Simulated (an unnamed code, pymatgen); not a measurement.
# What cell gives these lines?

The list is the powder pattern of one crystalline phase, taken with Cu Kβ1 X-rays, λ = 1.39222 Å. Its formula is Ni3SnAs.

The pattern is calculated, not measured: kinematic powder X-ray diffraction, neutral independent atoms without anomalous dispersion, Lorentz-polarisation factor of an unpolarised beam without monochromator (pymatgen; no thermal factor). The library's third form-factor coefficient of Sn was corrected from 2.118 to 2.78. Listed are all lines between 5° and 80°.

```
2θ (°)   d (Å)      I
18.475  4.3364    2.6
26.243  3.0663   58.6
32.287  2.5036   74.5
37.453  2.1682  100.0
42.072  1.9393    1.0
46.309  1.7703   24.4
54.006  1.5331   64.4
57.578  1.4455    0.4
61.013  1.3713   10.6
64.337  1.3075   25.6
67.571  1.2518   20.7
70.731  1.2027    0.2
73.831  1.1589   12.1
79.899  1.0841    9.3
```

Q: What are the crystal system, the lattice parameters and the possible space groups?

Take 1/d² = (2 sin θ/λ)² for each line. The values are whole multiples N of one number, 0.053180 Å⁻², so the metric is cubic with N = h² + k² + l².

```
2θ (°)  1/d² (Å⁻²)   N       hkl  a = d√N (Å)
18.475     0.05318   1       100       4.3364
26.243     0.10636   2       110       4.3365
32.287     0.15954   3       111       4.3364
37.453     0.21271   4       200       4.3364
42.072     0.26590   5       210       4.3363
46.309     0.31908   6       211       4.3364
54.006     0.42543   8       220       4.3364
57.578     0.47862   9  221, 300       4.3364
61.013     0.53180  10       310       4.3364
64.337     0.58498  11       311       4.3364
67.571     0.63816  12       222       4.3364
70.731     0.69133  13       320       4.3364
73.831     0.74451  14       321       4.3364
79.899     0.85088  16       400       4.3364
```

Cell: a = 4.3364 Å; volume 81.5 Å³.

In the true structure no condition holds for general hkl: the lattice is primitive. The space group sets no further condition on zones or rows. Absences alone leave P23, Pm-3, P432, P-43m and Pm-3m; intensities must choose among them.

In the model, 1 formula unit of Ni3SnAs fills the cell, 16.3 Å³ a site, density 7.53 g/cm³.

The structure behind the pattern is Ni₃SnAs in Pm-3m (no. 221):

| site | atom | x | y | z |
| --- | --- | --- | --- | --- |
| 1a | Sn | 0 | 0 | 0 |
| 1b | As | 1/2 | 1/2 | 1/2 |
| 3c | Ni | 1/2 | 1/2 | 0 |

A made-up structure: cell and coordinates come from a PBEsol relaxation of a made-up starting structure.

What the underlying runs cost (Ni3SnAs), all on 4 threads of Arm Neoverse V2, shared host:

| program | run | level | atoms | k-mesh | cutoff | wall time |
| --- | --- | --- | --- | --- | --- | --- |
| pymatgen | X-ray powder pattern | – | – | – | – | 1.1 s |
| unnamed code | cell relaxation | PBEsol, spin-polarised | 5 | 6×6×6 | 420 eV | 14 s |

[Logs are printed without paths, hosts, clocks, repeated set-up lines and the standing remarks that a program may print on its own settings, such as how far it seeks lower states.]

[A formula made up here can match a known compound.]
